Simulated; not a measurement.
## linear Fe chain: how converged is the conductance?

Aim: which of lead length, box width, cutoff and smearing moves the conductance, and what does each cost?

Main program and level: unnamed code; DFT PBE, plane waves, PAW; relaxation of a chain's period, in the first sound run; inputs show where later runs differ.

Most raw output is cut from this account.

### Step 1. The structure

The cell holds 1 atom: 1 Fe. Its edges and angles: a = 7.500 Å, b = 7.500 Å, c = 2.455 Å, α = 90.0°, β = 90.0°, γ = 90.0°. Vacuum lies along a and b. The structure's axis is c.

### Step 2. The relaxed wire

Band widths follow the bond lengths, so the chain is relaxed first. The atoms and the third cell vector are free; the box across stays fixed as vacuum. Moments are seeded so that a magnetic state can form if it lies lower. A Fermi-Dirac smearing is set since the result may be a metal. The pressure printed is a third of the stress's trace over the whole box, vacuum included; only the stress along the axis is relaxed.

File input.yaml:

```yaml
crystal:
  lattice:
    - [7.5, 0.0, 0.0]
    - [0.0, 7.5, 0.0]
    - [0.0, 0.0, 2.4552]
  atoms:
    - { symbol: Fe, position: [0.5, 0.5, 0.0], spin: 3.0 }
magnetization:
  spin_polarized: true
kpoints:
  mp_grid: { grid: [1, 1, 33] }
scf:
  occupations: { method: fermi_dirac, width: 0.05 }
hamiltonian:
  xc: pbe
relax:
  cell: { fix: [a, b, alpha, beta, gamma] }
  max_steps: 60
```

The run is started by

```bash
dft run input.yaml --threads 4 --pin off --max-ram 8192MiB --backend cpu --events-out ev --progress --plain --runs-dir out
```

The job ended after 5.1 s (4 threads of Arm Neoverse V2, shared host; peak memory 0.4 GiB).

Relaxation path:

| step | energy less that of the first step (eV) | largest force component (eV/Å) | pressure (GPa) | volume (Å³) |
| --- | --- | --- | --- | --- |
| 1 | 0.0000 | 0.0000 | -0.89 | 138.10 |
| 2 | -0.0470 | 0.0000 | -0.62 | 134.19 |
| 3 | -0.0784 | 0.0000 | -0.11 | 127.46 |
| 4* | -0.0778 | 0.0000 | -0.10 | 127.46 |

Relaxation steps marked * repeat the geometry before them on a plane-wave basis chosen anew for their cell, so energy and pressure can jump there.

| cell as run | before | after | change |
| --- | --- | --- | --- |
| c (Å) | 2.455 | 2.266 | -7.7 % |

The relaxed structure:

```cif
data_structure
_symmetry_space_group_name_H-M 'P 1'
_symmetry_Int_Tables_number 1
_cell_length_a 7.5000
_cell_length_b 7.5000
_cell_length_c 2.2659
_cell_angle_alpha 90.000
_cell_angle_beta 90.000
_cell_angle_gamma 90.000
_cell_volume 127.46
loop_
_atom_site_label
_atom_site_type_symbol
_atom_site_fract_x
_atom_site_fract_y
_atom_site_fract_z
_atom_site_occupancy
Fe1 Fe 0.50000 0.50000 0.00000 1
```

This step gave:

```
energy at zero smearing    : -4477.2635 eV
total moment               : 3.310 μB
absolute moment            : 3.328 μB
cell length along the wire : 2.266 Å
```

Site moment by atom:

| atom | site moment (μB) |
| --- | --- |
| Fe1 | 2.95 |

The cell's length comes to 2.266 Å with an absolute moment of 3.33 μB a cell.

### Step 3. Transmission between the leads, lattice sites 14, setting base run

This step: DFT PBE, plane waves, PAW; transmission of a junction in a chain.

System of this step: linear Fe chain, one bond stretched by 0.9 Å. The cell holds 14 atoms: 14 Fe. Cell: a = 7.500 Å, b = 7.500 Å, c = 32.623 Å, α = 90.0°, β = 90.0°, γ = 90.0°. Vacuum lies along a and b. The structure's axis is c.

The base run has 14 atoms, a box of 7.5 Å, 420 eV and a smearing of 0.05 eV. The cell is read as a scatterer between two semi-infinite leads, named by two sites one period apart, and the states in its potential are matched to the leads' at each energy.

File input.yaml:

```yaml
crystal:
  lattice:
    - [7.5, 0.0, 0.0]
    - [0.0, 7.5, 0.0]
    - [0.0, 0.0, 32.6232990835]
  atoms:
    - { symbol: Fe, position: [0.5, 0.5, 0.0], spin: 2.95 }
    - { symbol: Fe, position: [0.5, 0.5, 0.069458025], spin: 2.95 }
    - { symbol: Fe, position: [0.5, 0.5, 0.138916051], spin: 2.95 }
    - { symbol: Fe, position: [0.5, 0.5, 0.208374076], spin: 2.95 }
    - { symbol: Fe, position: [0.5, 0.5, 0.277832101], spin: 2.95 }
    - { symbol: Fe, position: [0.5, 0.5, 0.347290127], spin: 2.95 }
    - { symbol: Fe, position: [0.5, 0.5, 0.416748152], spin: 2.95 }
    - { symbol: Fe, position: [0.5, 0.5, 0.513793823], spin: 2.95 }
    - { symbol: Fe, position: [0.5, 0.5, 0.583251848], spin: 2.95 }
    - { symbol: Fe, position: [0.5, 0.5, 0.652709873], spin: 2.95 }
    - { symbol: Fe, position: [0.5, 0.5, 0.722167899], spin: 2.95 }
    - { symbol: Fe, position: [0.5, 0.5, 0.791625924], spin: 2.95 }
    - { symbol: Fe, position: [0.5, 0.5, 0.861083949], spin: 2.95 }
    - { symbol: Fe, position: [0.5, 0.5, 0.930541975], spin: 2.95 }
magnetization:
  spin_polarized: true
kpoints:
  mp_grid: { grid: [1, 1, 4] }
scf:
  occupations: { method: fermi_dirac, width: 0.05 }
hamiltonian:
  xc: pbe
output:
  transmission:
    e_range: [-2, 2]
    de: 0.035
    kmesh: [1, 1]
    reduced_basis: true
    leads: [[13, 0]]
  write_potential: true
  write_density: true
  volumetric_format: npy
```

Elapsed: 2.4 min, on 4 threads; peak memory 5.2 GiB; 9.1 min of CPU time.

This step gave:

```
energy at zero smearing                                       : -62681.2080 eV
total moment                                                  : 46.64 μB
absolute moment                                               : 47.05 μB
transmission at the energy nearest the Fermi level, spin up   : 0.9087
transmission at the energy nearest the Fermi level, spin down : 1.429
channels at the energy nearest the Fermi level, spin up       : 1
channels at the energy nearest the Fermi level, spin down     : 5
step of the lead's Hamiltonian                                : 16.2 meV
conductance of the lead as this run defines it                : 2.998 G₀
conductance of the junction                                   : 1.160 G₀
```

The transmission by energy, zero at the Fermi level:

| energy (eV) | spin up | spin down |
| --- | --- | --- |
| -2.000 | 1.18 | 0.535 |
| -1.895 | 1.14 | 0.549 |
| -1.790 | 1.13 | 0.561 |
| -1.685 | 1.14 | 0.573 |
| -1.615 | 1.15 | 0.583 |
| -1.510 | 1.16 | 0.602 |
| -1.405 | 1.14 | 0.625 |
| -1.300 | 1.12 | 0.652 |
| -1.195 | 1.11 | 0.688 |
| -1.090 | 1.04 | 0.743 |
| -0.985 | 0.960 | 0.805 |
| -0.915 | 0.957 | 0.842 |
| -0.810 | 0.954 | 0.925 |
| -0.705 | 0.947 | 1.06 |
| -0.600 | 0.939 | 1.20 |
| -0.495 | 0.929 | 1.24 |
| -0.390 | 0.920 | 1.23 |
| -0.285 | 0.913 | 1.22 |
| -0.215 | 0.910 | 1.22 |
| -0.110 | 0.907 | 1.28 |
| -0.005 | 0.909 | 1.43 |
| 0.100 | 0.913 | 1.23 |
| 0.205 | 0.921 | 1.21 |
| 0.310 | 0.930 | 1.63 |
| 0.415 | 0.939 | 1.51 |
| 0.485 | 0.945 | 1.54 |
| 0.590 | 0.954 | 1.54 |
| 0.695 | 0.962 | 1.59 |
| 0.800 | 0.968 | 1.66 |
| 0.905 | 0.974 | 1.65 |
| 1.010 | 0.978 | 1.62 |
| 1.115 | 0.982 | 1.62 |
| 1.185 | 0.984 | 1.64 |
| 1.290 | 0.987 | 1.69 |
| 1.395 | 1.07 | 1.74 |
| 1.500 | 1.64 | 1.79 |
| 1.605 | 1.97 | 1.83 |
| 1.710 | 2.10 | 1.84 |
| 1.815 | 2.21 | 1.61 |
| 1.885 | 2.28 | 1.000 |

The open channels of the lead by energy, zero at the Fermi level:

| energy (eV) | spin up | spin down |
| --- | --- | --- |
| -2.000 | 4 | 1 |
| -1.895 | 4 | 1 |
| -1.790 | 4 | 1 |
| -1.685 | 4 | 1 |
| -1.615 | 4 | 1 |
| -1.510 | 4 | 1 |
| -1.405 | 4 | 1 |
| -1.300 | 4 | 1 |
| -1.195 | 4 | 3 |
| -1.090 | 3 | 3 |
| -0.985 | 3 | 3 |
| -0.915 | 1 | 3 |
| -0.810 | 1 | 3 |
| -0.705 | 1 | 3 |
| -0.600 | 1 | 4 |
| -0.495 | 1 | 4 |
| -0.390 | 1 | 4 |
| -0.285 | 1 | 4 |
| -0.215 | 1 | 4 |
| -0.110 | 1 | 5 |
| -0.005 | 1 | 5 |
| 0.100 | 1 | 5 |
| 0.205 | 1 | 5 |
| 0.310 | 1 | 6 |
| 0.415 | 1 | 6 |
| 0.485 | 1 | 6 |
| 0.590 | 1 | 6 |
| 0.695 | 1 | 5 |
| 0.800 | 1 | 5 |
| 0.905 | 1 | 5 |
| 1.010 | 1 | 5 |
| 1.115 | 1 | 4 |
| 1.185 | 1 | 4 |
| 1.290 | 1 | 4 |
| 1.395 | 3 | 4 |
| 1.500 | 3 | 4 |
| 1.605 | 3 | 4 |
| 1.710 | 3 | 4 |
| 1.815 | 3 | 4 |
| 1.885 | 3 | 1 |

Site moment by atom:

| atom | site moment (μB) |
| --- | --- |
| Fe1 | 2.96 |
| Fe2 | 2.97 |
| Fe3 | 2.95 |
| Fe4 | 2.98 |
| Fe5 | 2.95 |
| Fe6 | 2.96 |
| Fe7 | 3.07 |
| Fe8 | 3.07 |
| Fe9 | 2.96 |
| Fe10 | 2.95 |
| Fe11 | 2.98 |
| Fe12 | 2.95 |
| Fe13 | 2.97 |
| Fe14 | 2.96 |

By hand: the program gives 1.5976 × 10^14 S/m² over the cell's cross-section of 56.25 Å² = 5.625 × 10^-19 m², so one cell conducts 8.986 × 10^-5 S. Divided by G0 = 2e²/h = 7.748 × 10^-5 S this is 1.16 G0, a resistance of 11.1 kΩ.

The conductance is 1.16 G₀, with 1 spin-up and 5 spin-down channels open in the lead. The lead's Hamiltonian steps by 16.2 meV, which the program lets pass, though it counts in the error estimate.

### Step 4. Transmission, lattice sites 8, k-mesh 1×1×7

System of this step: linear Fe chain, one bond stretched by 0.9 Å. The cell holds 8 atoms: 8 Fe. Its edges and angles: a = 7.500 Å, b = 7.500 Å, c = 19.028 Å, α = 90.0°, β = 90.0°, γ = 90.0°. Vacuum lies along a and b. The structure's axis is c.

From the base run, the number of lead atoms is changed: the potential has to level off between the scatterer and its image for the ends to act as leads. Against the base run, the mesh along the wire has 7 points against 4.

File input.yaml:

```yaml
crystal:
  lattice:
    - [7.5, 0.0, 0.0]
    - [0.0, 7.5, 0.0]
    - [0.0, 0.0, 19.0275994763]
  atoms:
    - { symbol: Fe, position: [0.5, 0.5, 0.0], spin: 2.95 }
    - { symbol: Fe, position: [0.5, 0.5, 0.119087536], spin: 2.95 }
    - { symbol: Fe, position: [0.5, 0.5, 0.238175072], spin: 2.95 }
    - { symbol: Fe, position: [0.5, 0.5, 0.357262608], spin: 2.95 }
    - { symbol: Fe, position: [0.5, 0.5, 0.523649857], spin: 2.95 }
    - { symbol: Fe, position: [0.5, 0.5, 0.642737392], spin: 2.95 }
    - { symbol: Fe, position: [0.5, 0.5, 0.761824928], spin: 2.95 }
    - { symbol: Fe, position: [0.5, 0.5, 0.880912464], spin: 2.95 }
magnetization:
  spin_polarized: true
kpoints:
  mp_grid: { grid: [1, 1, 7] }
scf:
  occupations: { method: fermi_dirac, width: 0.05 }
hamiltonian:
  xc: pbe
output:
  transmission:
    e_range: [-2, 2]
    de: 0.035
    kmesh: [1, 1]
    reduced_basis: true
    leads: [[7, 0]]
  write_potential: true
  write_density: true
  volumetric_format: npy
```

Run time: 2.3 min. Hardware: 4 threads; peak memory 2.8 GiB; 8.9 min of CPU time.

The run finished; it serves as a test, and its numbers are not taken as the result.

### Step 5. The open system, lattice sites 10, k-mesh 1×1×6

System of this step: linear Fe chain, one bond stretched by 0.9 Å. The cell holds 10 atoms: 10 Fe. Cell: a = 7.500 Å, b = 7.500 Å, c = 23.559 Å, α = 90.0°, β = 90.0°, γ = 90.0°. Vacuum lies along a and b. The structure's axis is c.

From the base run, the number of lead atoms is changed: the potential has to level off between the scatterer and its image for the ends to act as leads. Against the base run, the mesh along the wire has 6 points against 4.

File input.yaml:

```yaml
crystal:
  lattice:
    - [7.5, 0.0, 0.0]
    - [0.0, 7.5, 0.0]
    - [0.0, 0.0, 23.5594993454]
  atoms:
    - { symbol: Fe, position: [0.5, 0.5, 0.0], spin: 2.95 }
    - { symbol: Fe, position: [0.5, 0.5, 0.096179885], spin: 2.95 }
    - { symbol: Fe, position: [0.5, 0.5, 0.19235977], spin: 2.95 }
    - { symbol: Fe, position: [0.5, 0.5, 0.288539655], spin: 2.95 }
    - { symbol: Fe, position: [0.5, 0.5, 0.384719539], spin: 2.95 }
    - { symbol: Fe, position: [0.5, 0.5, 0.519100576], spin: 2.95 }
    - { symbol: Fe, position: [0.5, 0.5, 0.615280461], spin: 2.95 }
    - { symbol: Fe, position: [0.5, 0.5, 0.711460345], spin: 2.95 }
    - { symbol: Fe, position: [0.5, 0.5, 0.80764023], spin: 2.95 }
    - { symbol: Fe, position: [0.5, 0.5, 0.903820115], spin: 2.95 }
magnetization:
  spin_polarized: true
kpoints:
  mp_grid: { grid: [1, 1, 6] }
scf:
  occupations: { method: fermi_dirac, width: 0.05 }
hamiltonian:
  xc: pbe
output:
  transmission:
    e_range: [-2, 2]
    de: 0.035
    kmesh: [1, 1]
    reduced_basis: true
    leads: [[9, 0]]
  write_potential: true
  write_density: true
  volumetric_format: npy
```

Run time: 8 min. Hardware: 4 threads; peak memory 4.4 GiB.

The two runs compared:

| quantity | unsound run | this run | difference |
| --- | --- | --- | --- |
| total moment (μB) | 26.809 | 33.554 | -6.75 |
| absolute moment (μB) | 27.103 | 33.892 | -6.79 |
| transmission at the energy nearest the Fermi level, spin up | 0.92834 | 0.93655 | -0.00822 |
| transmission at the energy nearest the Fermi level, spin down | 1.4942 | 1.3481 | 0.146 |
| step of the lead's Hamiltonian (meV) | 46.6 | 22.1 | 24.5 |
| conductance of the lead as this run defines it (G₀) | 2.9994 | 2.9980 | 0.00145 |
| conductance of the junction (G₀) | 1.1976 | 1.1288 | 0.0688 |

One result that differs is the step of the lead's Hamiltonian, 46.6 meV against 22.1 meV.

The transmission by energy, zero at the Fermi level:

| energy (eV) | spin up | spin down |
| --- | --- | --- |
| -2.000 | 0.888 | 0.499 |
| -1.965 | 1.20 | 0.506 |
| -1.895 | 1.19 | 0.521 |
| -1.790 | 1.16 | 0.544 |
| -1.685 | 1.15 | 0.568 |
| -1.615 | 1.15 | 0.584 |
| -1.510 | 1.15 | 0.608 |
| -1.405 | 1.15 | 0.633 |
| -1.300 | 1.14 | 0.658 |
| -1.195 | 1.09 | 0.688 |
| -1.090 | 1.01 | 0.734 |
| -0.985 | 0.952 | 0.788 |
| -0.915 | 0.952 | 0.831 |
| -0.810 | 0.953 | 0.910 |
| -0.705 | 0.952 | 1.01 |
| -0.600 | 0.951 | 1.13 |
| -0.495 | 0.949 | 1.20 |
| -0.390 | 0.947 | 1.24 |
| -0.285 | 0.944 | 1.25 |
| -0.215 | 0.942 | 1.23 |
| -0.110 | 0.939 | 1.31 |
| -0.005 | 0.937 | 1.35 |
| 0.100 | 0.935 | 1.20 |
| 0.205 | 0.934 | 1.24 |
| 0.310 | 0.935 | 1.44 |
| 0.415 | 0.937 | 1.50 |
| 0.485 | 0.939 | 1.52 |
| 0.590 | 0.944 | 1.52 |
| 0.695 | 0.949 | 1.54 |
| 0.800 | 0.955 | 1.60 |
| 0.905 | 0.962 | 1.64 |
| 1.010 | 0.970 | 1.64 |
| 1.115 | 0.977 | 1.63 |
| 1.185 | 0.982 | 1.64 |
| 1.290 | 0.988 | 1.67 |
| 1.395 | 1.06 | 1.73 |
| 1.500 | 1.56 | 1.80 |
| 1.605 | 1.97 | 1.87 |
| 1.675 | 2.12 | 1.90 |
| 1.710 | 2.18 | 1.90 |
| 1.815 | 2.28 | 1.59 |
| 1.885 | 2.32 | 0.999 |

The conductance is 1.13 G₀, with 1 spin-up and 5 spin-down channels open in the lead. The conductance lies -2.7 % from that of the first transmission run. The lead's Hamiltonian steps by 22.1 meV, which the program lets pass, though it counts in the error estimate.

### Step 6. Transmission, lattice sites 22, k-mesh 1×1×3

System of this step: linear Fe chain, one bond stretched by 0.9 Å. The cell holds 22 atoms: 22 Fe. Its edges and angles: a = 7.500 Å, b = 7.500 Å, c = 50.751 Å, α = 90.0°, β = 90.0°, γ = 90.0°. Vacuum lies along a and b. The structure's axis is c.

From the base run, the number of lead atoms is changed: the potential has to level off between the scatterer and its image for the ends to act as leads. Against the base run, the mesh along the wire has 3 points against 4.

File input.yaml:

```yaml
crystal:
  lattice:
    - [7.5, 0.0, 0.0]
    - [0.0, 7.5, 0.0]
    - [0.0, 0.0, 50.7508985598]
  atoms:
    - { symbol: Fe, position: [0.5, 0.5, 0.0], spin: 2.95 }
    - { symbol: Fe, position: [0.5, 0.5, 0.044648469], spin: 2.95 }
    - { symbol: Fe, position: [0.5, 0.5, 0.089296939], spin: 2.95 }
    - { symbol: Fe, position: [0.5, 0.5, 0.133945408], spin: 2.95 }
    - { symbol: Fe, position: [0.5, 0.5, 0.178593877], spin: 2.95 }
    - { symbol: Fe, position: [0.5, 0.5, 0.223242346], spin: 2.95 }
    - { symbol: Fe, position: [0.5, 0.5, 0.267890816], spin: 2.95 }
    - { symbol: Fe, position: [0.5, 0.5, 0.312539285], spin: 2.95 }
    - { symbol: Fe, position: [0.5, 0.5, 0.357187754], spin: 2.95 }
    - { symbol: Fe, position: [0.5, 0.5, 0.401836223], spin: 2.95 }
    - { symbol: Fe, position: [0.5, 0.5, 0.446484693], spin: 2.95 }
    - { symbol: Fe, position: [0.5, 0.5, 0.508866838], spin: 2.95 }
    - { symbol: Fe, position: [0.5, 0.5, 0.553515307], spin: 2.95 }
    - { symbol: Fe, position: [0.5, 0.5, 0.598163777], spin: 2.95 }
    - { symbol: Fe, position: [0.5, 0.5, 0.642812246], spin: 2.95 }
    - { symbol: Fe, position: [0.5, 0.5, 0.687460715], spin: 2.95 }
    - { symbol: Fe, position: [0.5, 0.5, 0.732109184], spin: 2.95 }
    - { symbol: Fe, position: [0.5, 0.5, 0.776757654], spin: 2.95 }
    - { symbol: Fe, position: [0.5, 0.5, 0.821406123], spin: 2.95 }
    - { symbol: Fe, position: [0.5, 0.5, 0.866054592], spin: 2.95 }
    - { symbol: Fe, position: [0.5, 0.5, 0.910703061], spin: 2.95 }
    - { symbol: Fe, position: [0.5, 0.5, 0.955351531], spin: 2.95 }
magnetization:
  spin_polarized: true
kpoints:
  mp_grid: { grid: [1, 1, 3] }
scf:
  occupations: { method: fermi_dirac, width: 0.05 }
hamiltonian:
  xc: pbe
output:
  transmission:
    e_range: [-2, 2]
    de: 0.035
    kmesh: [1, 1]
    reduced_basis: true
    leads: [[21, 0]]
  write_potential: true
  write_density: true
  volumetric_format: npy
```

Elapsed: 6.1 min, on 4 threads; peak memory 6.5 GiB.

Transmission against energy, zero at the Fermi level:

| energy (eV) | spin up | spin down |
| --- | --- | --- |
| -2.00 | 1.17 | 0.529 |
| -1.90 | 1.15 | 0.546 |
| -1.79 | 1.14 | 0.563 |
| -1.69 | 1.15 | 0.578 |
| -1.58 | 1.16 | 0.592 |
| -1.48 | 1.16 | 0.607 |
| -1.37 | 1.15 | 0.624 |
| -1.23 | 1.10 | 0.655 |
| -1.12 | 1.06 | 0.704 |
| -1.02 | 0.981 | 0.765 |
| -0.92 | 0.965 | 0.835 |
| -0.81 | 0.960 | 0.916 |
| -0.70 | 0.951 | 1.06 |
| -0.60 | 0.939 | 1.19 |
| -0.49 | 0.927 | 1.20 |
| -0.39 | 0.918 | 1.24 |
| -0.28 | 0.912 | 1.26 |
| -0.18 | 0.910 | 1.21 |
| -0.07 | 0.912 | 1.37 |
| -0.01 | 0.914 | 1.43 |
| 0.07 | 0.918 | 1.34 |
| 0.17 | 0.924 | 1.20 |
| 0.28 | 0.931 | 1.55 |
| 0.38 | 0.938 | 1.44 |
| 0.48 | 0.945 | 1.53 |
| 0.59 | 0.951 | 1.61 |
| 0.69 | 0.958 | 1.65 |
| 0.80 | 0.964 | 1.61 |
| 0.91 | 0.969 | 1.60 |
| 1.01 | 0.975 | 1.62 |
| 1.11 | 0.980 | 1.62 |
| 1.22 | 0.984 | 1.65 |
| 1.36 | 0.990 | 1.72 |
| 1.47 | 1.49 | 1.76 |
| 1.57 | 1.84 | 1.80 |
| 1.68 | 2.06 | 1.83 |
| 1.78 | 2.20 | 1.80 |
| 1.89 | 2.29 | 1.000 |
| 1.99 | 2.37 | 2.02 |

The conductance is 1.15 G₀, with 1 spin-up and 5 spin-down channels open in the lead. The conductance lies -0.6 % from that of the first transmission run. The lead's Hamiltonian steps by 2.9 meV, which the program lets pass, though it counts in the error estimate.

### Step 7. The open system, box width 5 Å

System of this step: linear Fe chain, one bond stretched by 0.9 Å. The cell holds 14 atoms: 14 Fe. Its edges and angles: a = 5.000 Å, b = 5.000 Å, c = 32.623 Å, α = 90.0°, β = 90.0°, γ = 90.0°. The structure's axis is c.

From the base run, the box is changed in width: a narrow box couples the chain to its images, a wide one costs plane waves.

File input.yaml:

```yaml
crystal:
  lattice:
    - [5.0, 0.0, 0.0]
    - [0.0, 5.0, 0.0]
    - [0.0, 0.0, 32.6232990835]
  atoms:
    - { symbol: Fe, position: [0.5, 0.5, 0.0], spin: 2.95 }
    - { symbol: Fe, position: [0.5, 0.5, 0.069458025], spin: 2.95 }
    - { symbol: Fe, position: [0.5, 0.5, 0.138916051], spin: 2.95 }
    - { symbol: Fe, position: [0.5, 0.5, 0.208374076], spin: 2.95 }
    - { symbol: Fe, position: [0.5, 0.5, 0.277832101], spin: 2.95 }
    - { symbol: Fe, position: [0.5, 0.5, 0.347290127], spin: 2.95 }
    - { symbol: Fe, position: [0.5, 0.5, 0.416748152], spin: 2.95 }
    - { symbol: Fe, position: [0.5, 0.5, 0.513793823], spin: 2.95 }
    - { symbol: Fe, position: [0.5, 0.5, 0.583251848], spin: 2.95 }
    - { symbol: Fe, position: [0.5, 0.5, 0.652709873], spin: 2.95 }
    - { symbol: Fe, position: [0.5, 0.5, 0.722167899], spin: 2.95 }
    - { symbol: Fe, position: [0.5, 0.5, 0.791625924], spin: 2.95 }
    - { symbol: Fe, position: [0.5, 0.5, 0.861083949], spin: 2.95 }
    - { symbol: Fe, position: [0.5, 0.5, 0.930541975], spin: 2.95 }
magnetization:
  spin_polarized: true
kpoints:
  mp_grid: { grid: [1, 1, 4] }
scf:
  occupations: { method: fermi_dirac, width: 0.05 }
hamiltonian:
  xc: pbe
output:
  transmission:
    e_range: [-2, 2]
    de: 0.035
    kmesh: [1, 1]
    reduced_basis: true
    leads: [[13, 0]]
  write_potential: true
  write_density: true
  volumetric_format: npy
```

Run time: 86 s. Hardware: 4 threads; peak memory 2.3 GiB.

The run finished; it serves as a test, and its numbers are not taken as the result.

Side by side:

| quantity | this run | sound run | difference |
| --- | --- | --- | --- |
| energy at zero smearing (eV) | -62689.36 | -62681.21 | -8.15 |
| total moment (μB) | 47.167 | 46.640 | 0.527 |
| absolute moment (μB) | 47.540 | 47.049 | 0.491 |
| transmission at the energy nearest the Fermi level, spin up | 0.92925 | 0.90875 | 0.0205 |
| transmission at the energy nearest the Fermi level, spin down | 1.6895 | 1.4293 | 0.260 |
| step of the lead's Hamiltonian (meV) | 19.7 | 16.2 | 3.5 |
| conductance of the lead as this run defines it (G₀) | 2.9996 | 2.9980 | 0.00155 |
| conductance of the junction (G₀) | 1.2952 | 1.1598 | 0.135 |

One result that differs is the step of the lead's Hamiltonian, 19.7 meV against 16.2 meV.

[end of part 1 of 2]

[Logs are printed without paths, hosts, clocks, repeated set-up lines and the standing remarks that a program may print on its own settings, such as how far it seeks lower states.]

[Hosts, paths, dates, database ids (printed as entryN), source tags and the programs' standing remarks are cut or masked in the printed files.]
